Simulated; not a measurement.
# Ionisation potential and electron affinity of GeSe (puckered)

How far do hybrids and GW move each band edge of GeSe (puckered) on an absolute scale?

Calculated with an electronic-structure code; density functionals and G0W0, plane waves, PAW, Coulomb interaction cut off across the vacuum.

**1. The structure**

The cell holds 4 atoms: 2 Ge and 2 Se. Its edges and angles: a = 4.248 Å, b = 3.954 Å, c = 28.400 Å, α = 90.0°, β = 90.0°, γ = 90.0°. Vacuum lies along c.

The structure was relaxed with PBE-D3(BJ). The runs that relaxed it are not among those shown. The default PAW set here is soft_2. Its files were made with PBE. The Coulomb interaction is cut off across the vacuum.

**2. PBE, 4×6×1 mesh**

Levels along a band path, at the cheap level, show where the edges lie and whether the meshes to come will hold them.

This step: DFT, PBE, plane waves, PAW.

input.yaml reads:

```yaml
crystal:
  lattice:
    - [4.2484537565, 0.0, 0.0]
    - [0.0, 3.9543661271, 0.0]
    - [0.0, 0.0, 28.4]
  atoms:
    - { symbol: Ge, position: [0.0958981502, 0.25, 0.4573275073] }
    - { symbol: Ge, position: [0.5958981502, 0.75, 0.5426724927] }
    - { symbol: Se, position: [0.5121018498, 0.75, 0.4542737325] }
    - { symbol: Se, position: [1.0121018498, 0.25, 0.5457262675] }
  periodic: [true, true, false]
kpoints:
  mp_grid: { grid: [4, 6, 1] }
  band_path:
    path: [[0, 0, 0], [0.5, 0, 0], [0.5, 0.5, 0], [0, 0.5, 0], [0, 0, 0]]
    npoints: 10
hamiltonian:
  xc: pbe
scf:
  occupations: { method: fermi_dirac, width: 0.02 }
  n_extra_bands: 5
output:
  eigenvalues: true
  forces: true
  stress: true
  write_density: true
  write_potential: true
  elf: true
  volumetric_format: npy
```

The run is started by

```bash
$ dft run input.yaml --threads 3 --pin off --max-ram 92160MiB --backend cuda --events-out ev --progress --plain --runs-dir out --devices 1 --max-vram 13GiB
```

Numbers of over 12 decimals in the logs are rounded to 6 here.

The log of the run:

```text
scf.n_extra_bands = 5 over 30 filled bands (N_el = 60.0): the run solves 35 bands
GPUs: using 1 of 1 available (devices: 1).
Engine: dft, x86_64-unknown-linux-gnu
Pseudopotentials: kind: paw
Pseudopotential: Ge, paw, valence charge 14, recommended cutoff 420 eV (normal), Ge.paw
Pseudopotential: Se, paw, valence charge 16, recommended cutoff 420 eV (normal), Se.paw
Functional definition: PBE
  parameter kappa = 0.804
  parameter beta = 0.066725
  exchange = pbe_x(kappa = kappa, mu = beta*pi^2/3)
  correlation = pbe_c(beta = beta)
device memory: the entry about to start is reckoned to put 6.0 GiB on a device that reports 27.9 GiB free (of which the cap on the GPU budget leaves the run 13.0 GiB)
GPU FFT provider: cuFFT
GPU libraries: cuBLAS 13.8.2, cuFFT 12.4.0, cuSOLVER 12.3.4
Crystal: 4 atoms, lattice volume = 477.118 Å³
Basis set: ecut = 420 eV, 9305 PW (Γ), exchange–correlation on 60×54×384 points (8 copies of the dense FFT grid, shifted against one another)
Bands: 35, of which v1, the nominal top of the filled ones, is band 30 counted from 1 (29 counted from 0)
Symmetry: 4 space group operations
Space group: Pmn21 (ITA 31), of the structure as read, at distance tolerance 7.8e-5 Å
k-points: 12 of 24 (time reversal used)
Non-local potential: Ge, projectors of the file, l = 0: 2, l = 1: 2, l = 2: 3, l = 3: 1
Non-local potential: Se, projectors of the file, l = 0: 2, l = 1: 2, l = 2: 3, l = 3: 1
PAW form: soft (Blöchl's): semilocal exchange-correlation on the pseudo side does not see the compensation charge
PAW one-centre angular grid: Ge, 590 points (default); XC on 64 Gauss nodes
PAW one-centre angular grid: Se, 590 points (default); XC on 64 Gauss nodes
Initial density: superposition of atomic densities (neutral atoms: chi_scale 0, normalization atom), corrected by the library's trained network
Initial wavefunctions: pseudopotential atomic-orbital guess
GPU buffer pool allocated for 155520 grid points (all kernels)
GPU transforms: local potential and band sums: pruned to the plane-wave sphere, on 30×27×192
Functional: x = pbe(κ = 0.804, μ = 0.219515), c = pbe(β = 0.066725)
SCF iter   1: F=—  HF=-19528.960119 eV  |F-HF|=—  |Δ(HF+E_count)|=         —  Δρ=1.06e-3  dr2=2.46e-2  ethr=1.77e-3  ⟨swp⟩=9.9  Hψ=2038  notcnv=0
preconditioner: auto → Resta (q_TF=auto, 1.931 Å⁻¹)  ε∞=1.8  [insulator: Δε(μ)=1.826 eV  Ē_g=8.684 eV  σ=0.020 eV  W_gap=1.00  n_scr=56 (ndim 8)  ℏωp=7.6 eV  f_vac=0.768  D(μ)=0.00/eV (n_scr^D=0)  ε∞_Penn≈1.8  vacuum switching on, ρ_ref=5.5e-3 e/Å³]
SCF iter   2: F=—  HF=-19528.950449 eV  |F-HF|=—  |Δ(HF+E_count)|=   9.67e-3  Δρ=5.32e-4  dr2=2.59e-3  ethr=4.10e-5  ⟨swp⟩=5.0  Hψ=1062  notcnv=0  defer=12
SCF iter   3: F=—  HF=-19528.950432 eV  |F-HF|=—  |Δ(HF+E_count)|=   1.72e-5  Δρ=1.96e-4  dr2=5.43e-4  ethr=4.32e-6  ⟨swp⟩=2.1  Hψ=553  notcnv=0  defer=12
SCF iter   4: F=—  HF=-19528.950593 eV  |F-HF|=—  |Δ(HF+E_count)|=   1.62e-4  Δρ=6.13e-5  dr2=2.54e-5  ethr=9.04e-7  ⟨swp⟩=3.0  Hψ=608  notcnv=0  defer=12
SCF iter   5: F=—  HF=-19528.950737 eV  |F-HF|=—  |Δ(HF+E_count)|=   1.44e-4  Δρ=3.36e-5  dr2=5.93e-6  ethr=4.23e-8  ⟨swp⟩=3.4  Hψ=873  notcnv=0  defer=12
SCF iter   6: F=—  HF=-19528.950738 eV  |F-HF|=—  |Δ(HF+E_count)|=   5.47e-7  Δρ=7.22e-6  dr2=2.93e-7  ethr=9.88e-9  ⟨swp⟩=3.0  Hψ=637  notcnv=0  defer=12
SCF iter   7: F=-19528.950738 eV  HF=-19528.950738 eV  |F-HF|=6.22e-8  |Δ(HF+E_count)|=   6.30e-7  Δρ=1.68e-6  dr2=1.70e-8  ethr=1.67e-10  ⟨swp⟩=20.8  Hψ=3906  notcnv=0
SCF 1 converged in 7 iterations: F = -19528.950738 eV  dr2 = 1.70e-8
  Residual-converged pass: ⟨swp⟩=1.1  Hψ=469  notcnv=0  max |occ|·‖R‖ = 7.0e-9 eV (tolerance 1.0e-8 eV)  dr2=1.70e-8  dr2_onsite=2.71e-9  max |Δocc| = 0.0e0
[...]
device memory: the entry about to start is reckoned to put 4.1 GiB on a device that reports 27.9 GiB free (of which the cap on the GPU budget leaves the run 13.0 GiB)
NSCF: frozen V_eff on 41 k-points
WARN: The input density's exchange-correlation potential varies sharply where the density is thin. Do not read a vacuum level from v_tot or v_xc, or from such a field of the output density. On a cell that repeats whose density bears no net charge and no dipole along the vacuum's axis use v_es (v_loc + v_h of the components); under efield.dipole_correction with no amplitude use v_es + v_field, which holds any external [...]
SCF converged after 7 iterations
Free energy (F): -19528.950738 eV
Harris-Foulkes:  -19528.950738 eV  (|F-HF|=6.22e-8)
Internal energy: -19528.950738 eV  (E = F + TS)
E sigma→0 (E₀):  -19528.950738 eV
Fermi energy:    -4.028223 eV
--- Per-component energies (eV) ---
  E_band       = -1825.570304
  E_kinetic    = 454.035620
  E_local      = -117330.089475  (includes V_loc(G=0)·N_el)
  E_nonlocal   = -363.303342
  E_hartree    = 57952.978595
  E_xc         = -358.114731
  E_vxc        = -323.021233  (∫ρ·V_xc dr)
  E_paw        = -7852.088438  (= ΣΔE_a)
  E_vpaw       = -169.152714  (= ΣTr[D̂ρ^β])
  E_aug_tail   = -0.000625  (compensation charges beyond the density's cutoff)
  E_ewald      = 47967.631658
  E_smearing   = -0.000000  (= −TS)
  E_closure    = -0.000000  (closes the sum)
  Σ components = -19528.950738   (vs F -19528.950738, Δ=0.00e0)
--- Forces (eV/Å), atoms counted from 1 ---
  atom   1  Ge    -0.02667487    -0.00000000    -0.00319230
  atom   2  Ge    -0.02667487    -0.00000000     0.00319230
  atom   3  Se     0.02667509     0.00000000    -0.02986652
  atom   4  Se     0.02667509     0.00000000     0.02986652
  max |Σ_I F_I| component: 4.32e-7 eV/Å
--- 2D stress c σ (N/m, compression-positive) ---
        0.207351      -0.000000       0.000000
       -0.000000       0.404344       0.000000
        0.000000       0.000000       0.000000
  P = ½ c Tr σ = 0.3058 N/m
--- Band table (eV; the first three rows and the last of 12) ---
  k-point 0: bands = [... 26 lower, -7.7663, -6.4065, -6.3732, -5.2798, -2.9356, -1.7075 (-1.7075°), -1.0125 (-1.0125°), -0.4318, ... 1 higher]
  k-point 1: bands = [... 26 lower, -7.5510, -6.5127, -5.8149, -5.3697, -2.8879, -1.6744 (-1.6744°), -1.2274 (-1.2274°), -1.0771, ... 1 higher]
  k-point 2: bands = [... 26 lower, -7.0678, -6.3853, -5.6739, -5.1255, -3.1115, -2.5625, -2.4874, -1.7421, ... 1 higher]
  k-point 11: bands = [... 26 lower, -8.2610, -8.2610, -6.3691, -6.3691, -1.3407, -1.3407, 0.5701, 0.5701, ... 1 higher]
  ° read free of the cell's end (the report's vacuum.weakly_bound_levels)
```

Wall time 8.7 s (1 × NVIDIA H100 80GB HBM3 (shared by 6 runs) with 3 threads of AMD EPYC 7R13 (Zen 3), shared host); peak memory 1.1 GiB.

Numbers from this step:

| Property | Result |
| --- | --- |
| filled bands | 30 |
| gap | 1.113 eV |
| valence top at | k = (0.400, 0.000, 0.000) |
| conduction bottom at | k = (0.000, 0.400, 0.000) |
| least direct gap | 1.129 eV |
| cell height | 28.4 Å |
| thickness between outer atoms | 2.597 Å |
| ionisation potential (top face) | 4.474 eV |
| electron affinity (top face) | 3.361 eV |

The gap is indirect, with the least direct gap 0.016 eV higher.

The planar mean of the electrostatic potential energy by height above the sheet's middle:

height above the sheet's middle (Å), planar mean of the electrostatic potential energy (eV) and a bar from the least value:
```
       -5        0.0 ##############################
       -4        0.0 ##############################
       -3       -0.3 #############################
       -2       -6.4 ##############
       -1      -12.1 
        0       -2.9 #######################
        1      -12.1 
        2       -6.4 ##############
        3       -0.3 #############################
        4        0.0 ##############################
        5        0.0 ##############################
```

**3. HSE06, 4×6×1 mesh**

HSE06 mixes in a quarter of exact exchange at short range. Exchange couples all pairs of k points, which makes a full band path dear, so levels are read on the mesh and at chosen points.

This step: DFT, HSE06, plane waves, PAW.

input.yaml reads:

```yaml
crystal:
  lattice:
    - [4.2484537565, 0.0, 0.0]
    - [0.0, 3.9543661271, 0.0]
    - [0.0, 0.0, 28.4]
  atoms:
    - { symbol: Ge, position: [0.0958981502, 0.25, 0.4573275073] }
    - { symbol: Ge, position: [0.5958981502, 0.75, 0.5426724927] }
    - { symbol: Se, position: [0.5121018498, 0.75, 0.4542737325] }
    - { symbol: Se, position: [1.0121018498, 0.25, 0.5457262675] }
  periodic: [true, true, false]
kpoints:
  mp_grid: { grid: [4, 6, 1] }
  band_path:
    path:
      - [0.0, 0.0, 0.0]
      - [0.5, 0.0, 0.0]
      - [0.5, 0.5, 0.0]
      - [0.0, 0.5, 0.0]
      - [0.4, 0.0, 0.0]
      - [0.0, 0.4, 0.0]
    npoints: 1
hamiltonian:
  xc: hse06
scf:
  occupations: { method: fixed }
  n_extra_bands: 5
output:
  eigenvalues: true
```

The log of the run:

```text
[...]
GPUs: using 1 of 1 available (devices: 1).
[...]
davidson cushion auto → on  (no smearing: the cushion is to keep the highest requested band from converging to the state above it; pin scf.eigensolver.cushion to override)
[...]
GPU FFT provider: cuFFT
GPU libraries: cuBLAS 13.8.2, cuFFT 12.4.0, cuSOLVER 12.3.4
Crystal: 4 atoms, lattice volume = 477.118 Å³
Basis set: ecut = 420 eV, 9305 PW (Γ)
Bands: 35, of which v1, the nominal top of the filled ones, is band 30 counted from 1 (29 counted from 0)
[... 1 set-up line left out ...]
[...]
k-points: 12 of 24 (time reversal used)
[...]
GPU buffer pool allocated for 155520 grid points (all kernels)
[...]
SCF iter   1: F=—  HF=-19528.955348 eV  |F-HF|=—  |Δ(HF+E_count)|=         —  Δρ=1.07e-3  dr2=2.37e-2  ethr=1.77e-3  ⟨swp⟩=7.9  Hψ=1743  notcnv=0
[...]
NSCF: frozen V_eff on 6 k-points
hybrid SCF converged: 2 outer / 10 inner (+4 warm-up), last move |dexx| = 2.57e-6 eV, tail = 2.33e-7 eV
Stability not checked: this state was not tested for a lower state beside it, because the functional holds exact exchange (a hybrid, or Hartree-Fock), whose exchange loop this test does not read (fock_operator; see scf.lower_state_search)
Free energy (F): -19533.350387 eV
Frozen-core exchange: fock
[...]
Internal energy: -19533.350387 eV  (E = F + TS)
E sigma→0 (E₀):  -19533.350387 eV
Fermi energy:    -5.196800 eV
[...]
--- Band table (eV; the first three rows and the last of 12) ---
  k-point 0: bands = [... 26 lower, -8.5014, -6.9904, -6.9607, -5.7502, -2.6916, -1.4938, -0.6253, -0.3211, ... 1 higher]
  k-point 1: bands = [... 26 lower, -8.2373, -7.1249, -6.2774, -5.8494, -2.6278, -1.3468, -0.8478, -0.7532, ... 1 higher]
  k-point 2: bands = [... 26 lower, -7.7230, -6.9952, -6.1289, -5.5019, -2.9105, -2.2645, -2.2373, -1.4497, ... 1 higher]
  k-point 11: bands = [... 26 lower, -9.0341, -9.0341, -6.9642, -6.9642, -0.9825, -0.9825, 0.9046, 0.9046, ... 1 higher]
  the weakly bound empty levels are not read free of the cell's end (exact_exchange)
```

Run time: 47 s. Hardware: 1 × NVIDIA H100 80GB HBM3 (shared by 6 runs) with 3 threads; peak memory 1.7 GiB.

This step gave:

```
gap                             : 1.530 eV
valence top at                  : k = (0.400, 0.000, 0.000)
conduction bottom at            : k = (0.400, 0.000, 0.000)
least direct gap                : 1.530 eV
cell height                     : 28.4 Å
thickness between outer atoms   : 2.597 Å
ionisation potential (top face) : 4.724 eV
electron affinity (top face)    : 3.194 eV
exact-exchange fraction         : 0.25
```

The gap stands +0.42 eV against PBE.

**4. G0W0@PBE, 413 bands, 6×6×1 mesh**

Now the one-shot GW correction: screening in the RPA, then the self-energy of the levels asked for.

This step: G0W0 on PBE, plane waves, PAW.

input.yaml reads:

```yaml
crystal:
  lattice:
    - [4.2484537565, 0.0, 0.0]
    - [0.0, 3.9543661271, 0.0]
    - [0.0, 0.0, 28.4]
  atoms:
    - { symbol: Ge, position: [0.0958981502, 0.25, 0.4573275073] }
    - { symbol: Ge, position: [0.5958981502, 0.75, 0.5426724927] }
    - { symbol: Se, position: [0.5121018498, 0.75, 0.4542737325] }
    - { symbol: Se, position: [1.0121018498, 0.25, 0.5457262675] }
  periodic: [true, true, false]
kpoints:
  mp_grid: { grid: [6, 6, 1] }
hamiltonian:
  xc: pbe
scf:
  occupations: { method: fixed }
gw:
  n_empty_bands: 383
  ecut_chi: 50
  qp_bands: [v2, c2]
  qp_kpoints: band_edges
  screening: { model: contour_deformation }
```

The log of the run:

```text
GPUs: using 1 of 1 available (devices: 1).
[...]
GPU FFT provider: cuFFT
GPU libraries: cuBLAS 13.8.2, cuFFT 12.4.0, cuSOLVER 12.3.4
Crystal: 4 atoms, lattice volume = 477.118 Å³
Basis set: ecut = 420 eV, 9305 PW (Γ)
Bands: 36, of which v1, the nominal top of the filled ones, is band 30 counted from 1 (29 counted from 0)
[... 1 set-up line left out ...]
[...]
k-points: 16 of 36 (time reversal used)
[...]
1    32     -1.6762    -8.8838    -3.7155   -13.1419  0.7063    -1.1200    -1.1337  root
[...]
12    29     -4.9419   -14.5829     0.4570   -14.0025  0.7269    -5.0657    -5.0653  root
    12    30     -4.9419   -14.5829     0.4570   -14.0025  0.7269    -5.0657    -5.0653  root
    12    31     -2.9152   -10.3715    -2.6270   -13.4827  0.7312    -2.4238    -2.4311  root
    12    32     -2.9152   -10.3715    -2.6270   -13.4827  0.7312    -2.4238    -2.4311  root
[key lines of the parts left out:]
SCF converged after 7 iterations
Free energy (F): -19528.933254 eV
Fermi energy:    -4.665213 eV
```

Elapsed: 56 s, on 1 × NVIDIA H100 80GB HBM3 (shared by 6 runs) with 3 threads; peak memory 2.7 GiB.

Numbers from this step:

```yaml
bands_summed: 413
plane_waves_in_the_screening_matrix: 413
g0w0_gap_on_the_mesh: 2.085 eV
k_of_the_valence_top: 0.3333, 0, 0
k_of_the_conduction_bottom: 0, 0.3333, 0
starting_gap_on_the_mesh: 1.552 eV
least_direct_g0w0_gap_on_the_computed_points: 2.116 eV
```

The gap on the mesh goes from 1.55 eV to 2.08 eV, a correction of +0.53 eV. Between the two edge states, bare exchange in place of the xc potential would open the gap by 4.47 eV, and correlation takes back 3.94 eV. The start differs from the 1.11 eV found before because this mesh misses an edge.

**5. G0W0@PBE, 955 bands, 6×6×1 mesh**

Bands and screening cutoff are moved together, since each hides the error of the other.

Edit input.yaml of step 4 so:

```diff
@@ -17,5 +17,6 @@
   occupations: { method: fixed }
+  convergence: { dr2_threshold: 1.0e-10 }
 gw:
-  n_empty_bands: 383
-  ecut_chi: 50
+  n_empty_bands: 925
+  ecut_chi: 90.0
   qp_bands: [v2, c2]
```

The log of the run:

```text
GPUs: using 1 of 1 available (devices: 1).
[...]
GPU FFT provider: cuFFT
GPU libraries: cuBLAS 13.8.2, cuFFT 12.4.0, cuSOLVER 12.3.4
Crystal: 4 atoms, lattice volume = 477.118 Å³
Basis set: ecut = 420 eV, 9305 PW (Γ)
Bands: 36, of which v1, the nominal top of the filled ones, is band 30 counted from 1 (29 counted from 0)
[... 1 set-up line left out ...]
[...]
k-points: 16 of 36 (time reversal used)
[...]
1    32     -1.6763    -8.8838    -3.9399   -13.1419  0.7051    -1.3538    -1.3582  root
[...]
12    29     -4.9419   -14.5829     0.1924   -14.0024  0.7243    -5.3343    -5.3300  root
    12    30     -4.9419   -14.5829     0.1924   -14.0024  0.7243    -5.3343    -5.3300  root
    12    31     -2.9153   -10.3715    -2.8749   -13.4828  0.7287    -2.6774    -2.6790  root
    12    32     -2.9153   -10.3715    -2.8749   -13.4828  0.7287    -2.6774    -2.6790  root
[key lines of the parts left out:]
SCF converged after 10 iterations
Free energy (F): -19528.933254 eV
Fermi energy:    -4.665232 eV
```

It took 3.2 min on 1 × NVIDIA H100 80GB HBM3 (shared by 6 runs) with 3 threads; peak memory 5.7 GiB.

Numbers from this step:

```
bands summed                                 : 955
plane waves in the screening matrix          : 919
G0W0 gap on the mesh                         : 2.197 eV
k of the valence top                         : 0.3333, 0, 0
k of the conduction bottom                   : 0, 0.3333, 0
starting gap on the mesh                     : 1.552 eV
least direct G0W0 gap on the computed points : 2.203 eV
```

Against the run with 6×6×1 mesh, 383 empty bands, screening to 50 eV, the gap moves by +0.11 eV.

**6. Edges on one scale**

Energies in eV below the vacuum level of the top face. Times are wall times on 1 × NVIDIA H100 80GB HBM3 (shared by 6 runs) with 3 threads of AMD EPYC 7R13 (Zen 3), shared host, good to a factor of about two.

| level | mesh | ionisation potential | electron affinity | difference | time |
| --- | --- | --- | --- | --- | --- |
| PBE | 4×6×1 | 4.47 | 3.36 | 1.11 | 8.7 s |
| HSE06 | 4×6×1 | 4.72 | 3.19 | 1.53 | 47 s |
| G0W0@PBE, 413 bands | 6×6×1 | 4.75 | 2.66 | 2.08 | 56 s |
| G0W0@PBE, 955 bands | 6×6×1 | 5.05 | 2.85 | 2.20 | 3.2 min |

**7. What came out**

```json
{
 "PBE": "IP 4.47 eV, EA 3.36 eV",
 "HSE06": "IP 4.72 eV, EA 3.19 eV",
 "G0W0@PBE, 955 bands (short of the band limit)": "IP 5.05 eV, EA 2.85 eV",
 "estimated G0W0 limit": "IP 5.28 eV, EA 3.00 eV",
 "known limits": "not at the basis limit; coarse mesh for a sheet; no spin-orbit coupling"
}
```

From 413 to 955 bands the ionisation potential grows by +0.30 eV while the gap changes by +0.11 eV. A line in one over the bands estimates limits of 5.28 eV and 3.00 eV. The 6×6×1 mesh misses a band edge: over a band path and the mesh of a run apart the PBE gap is 1.11 eV, so the G0W0 gap over the zone may lie about 0.44 eV below its value on the mesh. Absolute G0W0 levels, the valence edge above all, usually converge more slowly with bands than the gap, and all values hold for this one mesh. The mesh in the plane is coarse for a sheet; gap and any exciton binding can still move on denser ones. The many-body steps are scalar-relativistic: spin-orbit coupling is not in them.

[Paths, hosts, dates, memory and timing lines, banners, echoed tables and standing remarks are left out of the program output.]

[Logs are printed without paths, hosts, clocks, repeated set-up lines and the standing remarks that a program may print on its own settings, such as how far it seeks lower states.]

[Runs of the session that timed out or met a known fault of the program may be left out.]

[Cells called generated may have been cut or substituted from an entry of the Crystallography Open Database or the Materials Project.]

[Hosts, paths, dates, database ids (printed as entryN), source tags and the programs' standing remarks are cut or masked in the printed files.]
